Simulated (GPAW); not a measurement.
# 1T-SbTeI monolayer: work function by functional and basis, part 2 of 2

Aim: the work function of both faces of 1T-SbTeI monolayer, and its spread over functionals and bases. Where a layer proves gapped, the work function hangs on where the smearing puts the Fermi level, and the band edges take its place.

GPAW 26.7.0; GPAW, PAW setups; layer in a repeated cell with vacuum, relaxation of atoms and in-plane cell (the session's first sound run).

So far, upper work function (eV): step 3 (the slab's potential, PBE, GPAW) 4.60; step 5 (self-consistent run: xc = "revPBE") 4.49; step 6 (OptPBE vdW: xc = "optPBE-vdW", GPAW, PAW setups, GPAW) 4.79; step 7 (self-consistent run: xc = "vdW-DF2", GPAW, PAW setups, GPAW) 4.93; step 8 (self-consistent run: xc = "LDA") 4.89.

**9. Real-space grid: mode = "fd"**

A real-space grid is a second complete basis, so it checks the plane-wave result.

run.py

```python
import json
import numpy as np
from ase import Atoms
from gpaw import GPAW

slab = Atoms(
    ['I', 'Sb', 'Te'],
    positions=[
        [2.15786, 1.24584, 7.00000],
        [-0.00000, 0.00000, 9.03259],
        [-0.00000, 2.49168, 10.70519]],
    cell=[[4.31572, -0.0, 0.0], [-2.15785, 3.73752, 0.0], [0.0, 0.0, 17.7052]],
    pbc=[True, True, False])

slab.calc = GPAW(mode='fd', h=0.18, xc='PBE', kpts={'size': (9, 9, 1), 'gamma': True},
                 occupations={'name': 'fermi-dirac', 'width': 0.05}, nbands='160%',
                 convergence={'density': 1e-05}, maxiter=200,
                 poissonsolver={'dipolelayer': 'xy'},
                 symmetry={'tolerance': 1e-3}, txt='slab.txt')
result = {}
energy = slab.get_potential_energy()
fermi = slab.calc.get_fermi_level()
v = slab.calc.get_electrostatic_potential().mean((0, 1)) - fermi
n = slab.calc.get_pseudo_density().mean((0, 1))
L = slab.cell[2, 2]
z = np.arange(len(v)) * L / len(v)
low, high = slab.positions[:, 2].min(), slab.positions[:, 2].max()
below, above = np.interp([low - 4.8, high + 4.8], z, v)
slopes = [np.interp(x, z, np.gradient(v, z)) for x in (low - 4.8, high + 4.8)]
eps = np.array([[slab.calc.get_eigenvalues(k, s) for k in range(len(slab.calc.get_ibz_k_points()))]
                for s in range(slab.calc.get_number_of_spins())]) - fermi
top, bottom = eps[eps < 0].max(), eps[eps > 0].min()
dipole = slab.get_dipole_moment()[2]
print(f'energy {energy:.4f} eV, Fermi level {fermi:.4f} eV, dipole {dipole:.5f} e A')
print(f'potential 4.8 A off the faces, from the Fermi level: lower {below:.4f} eV, upper {above:.4f} eV')
print(f'slope of the potential there: lower {slopes[0]:.5f}, upper {slopes[1]:.5f} eV/A')
print(f'nearest levels on the mesh: {top:.4f} and {bottom:.4f} eV')
print('magnetic moment', round(slab.get_magnetic_moment(), 3))
result.update(energy=energy, fermi=fermi, dipole=dipole, below=below, above=above, slopes=slopes, edges=[top, bottom],
              z=z.tolist(), v=v.tolist(), n=n.tolist(), positions=slab.positions.tolist(),
              forces=slab.get_forces(apply_constraint=False).tolist(), moments=slab.get_magnetic_moments().tolist())
json.dump(result, open('result.json', 'w'))
```

Run with:

```sh
OMP_NUM_THREADS=1 OPENBLAS_NUM_THREADS=1 python run.py
```

It took 89 s on 1 thread of Intel Xeon at 2.60GHz (Ice Lake), shared host; peak memory 0.48 GiB.

This step gave:

| Quantity | Value |
| --- | --- |
| dipole along the normal | 0.04042 e·Å |
| levels nearest the Fermi level on the mesh | -0.6407, 0.5382 eV from the Fermi level |
| upper work function | 4.599 eV |
| lower work function | 5.052 eV |
| upper ionisation energy | 5.240 eV |

Table of electrostatic potential energy of an electron (without an applied field's), less the Fermi level, planar mean by z:

| z (Å) | electrostatic potential energy of an electron (without an applied field's), less the Fermi level, planar mean (eV) |
| --- | --- |
| 0 | 4.83 |
| 1 | 5.05 |
| 2 | 5.05 |
| 3 | 5.05 |
| 4 | 5.05 |
| 5 | 4.92 |
| 6 | 2.55 |
| 7 | -12.9 |
| 8 | -0.555 |
| 9 | -12.4 |
| 10 | -4.48 |
| 11 | -9.24 |
| 12 | 3.37 |
| 13 | 4.52 |
| 14 | 4.59 |
| 15 | 4.60 |
| 16 | 4.60 |
| 17 | 4.60 |

The highest filled level lies 0.641 eV under the Fermi level, so the ionisation energy from the upper face is 4.599 + 0.641 = 5.240 eV, against 5.240 eV in the base run.

**10. Atomic orbitals: mode = "lcao"**

Atom-centred orbitals end a few angstrom from the surface, which tests how much the density's tail matters.

Changes to run.py since step 9:

```diff
@@ -14,4 +14,4 @@
 
-slab.calc = GPAW(mode='fd', h=0.18, xc='PBE', kpts={'size': (9, 9, 1), 'gamma': True},
-                 occupations={'name': 'fermi-dirac', 'width': 0.05}, nbands='160%',
+slab.calc = GPAW(mode='lcao', basis='dzp', h=0.18, xc='PBE', kpts={'size': (9, 9, 1), 'gamma': True},
+                 occupations={'name': 'fermi-dirac', 'width': 0.05}, nbands='120%',
                  convergence={'density': 1e-05}, maxiter=200,
```

The job ended after 24 s (1 thread; peak memory 0.28 GiB).

Numbers from this step:

| Item | Value |
| --- | --- |
| dipole along the normal | 0.03642 e·Å |
| levels nearest the Fermi level on the mesh | -0.6655, 0.5584 eV from the Fermi level |
| upper work function | 4.414 eV |
| lower work function | 4.821 eV |
| upper ionisation energy | 5.079 eV |

The highest filled level lies 0.666 eV under the Fermi level, so the ionisation energy from the upper face is 4.414 + 0.666 = 5.079 eV, against 5.240 eV in the base run.

**11. The ladder**

Times are for 1 thread of Intel Xeon at 2.60GHz (Ice Lake), shared host. The series side by side:

```csv
no.,run,upper ionisation energy (eV),time,memory (GiB)
1,pw,5.240,17 s,0.22
2,RPBE,5.147,16 s,0.22
3,revPBE,5.148,17 s,0.22
4,optPBE vdW,5.449,28 s,0.39
5,vdW DF2,5.587,30 s,0.39
6,LDA,5.495,15 s,0.21
7,fd,5.240,89 s,0.48
8,lcao,5.079,24 s,0.28
```

**12. Side by side**

Results and costs are gathered.

This step: comparison of work functions, dipole and cost (GPAW 26.7.0).

Ladder, by row:

```csv
step,code,"work function, upper (eV)","work function, lower (eV)",dipole (e Å),wall time (s),peak memory (GiB),threads
pw,GPAW,4.599,5.052,0.0403,17.14,0.22,1
RPBE,GPAW,4.482,4.943,0.04104,16.48,0.22,1
revPBE,GPAW,4.487,4.945,0.04078,16.58,0.22,1
optPBE-vdW,GPAW,4.79,5.245,0.04055,28.32,0.39,1
vdW-DF2,GPAW,4.93,5.395,0.04138,29.61,0.39,1
LDA,GPAW,4.892,5.342,0.04005,15.06,0.21,1
fd,GPAW,4.599,5.052,0.04042,88.73,0.48,1
lcao,GPAW,4.414,4.821,0.03642,24.04,0.28,1
```

**13. Summary of results**

```json
{
  "work function, upper and lower face (Fermi level placed in the gap by the smearing)": "4.599 and 5.052 eV",
  "ionisation energy from the upper face (highest filled level on the mesh)": "5.24 eV",
  "electron affinity from the upper face (lowest empty Kohn-Sham level on the mesh)": "4.06 eV",
  "dipole along the normal": "0.0403 e Å"
}
```

**Reading.** With plane waves and PBE the ionisation energy from the upper face is 5.24 eV and the Kohn-Sham electron affinity 4.06 eV. The two faces differ by 0.45 eV, the step that the slab's dipole makes (e p/(ε0 A) gives 0.45 eV), so the dipole layer is needed. The levels nearest the Fermi level on the mesh lie 1.18 eV apart, so the slab is gapped there: the smearing puts the Fermi level inside the gap, and from either face the ionisation energy is the work function plus 0.64 eV. Both are Kohn-Sham levels on the mesh, and semilocal gaps are too small, so the affinity tends to come out too large and the ionisation energy too small. Work functions of a gapped slab move with the place of the Fermi level in the gap; over the runs without a planted fault the highest filled level on the mesh lies 5.08 (lcao) to 5.59 eV (vdW-DF2) under the upper vacuum level. With elements this heavy, spin-orbit coupling can move band edges by tenths of an eV. The relaxation of atoms and cell ran in a fully periodic cell without the dipole layer, so the atoms of this polar layer felt a small spurious field. The layer's cell and atoms come from the relaxation; spin-orbit coupling and temperature are left out.

[Logs are printed without paths, hosts, clocks, repeated set-up lines and the standing remarks that a program may print on its own settings, such as how far it seeks lower states.]

[Hosts, paths, dates, database ids (printed as entryN), source tags and the programs' standing remarks are cut or masked in the printed files.]
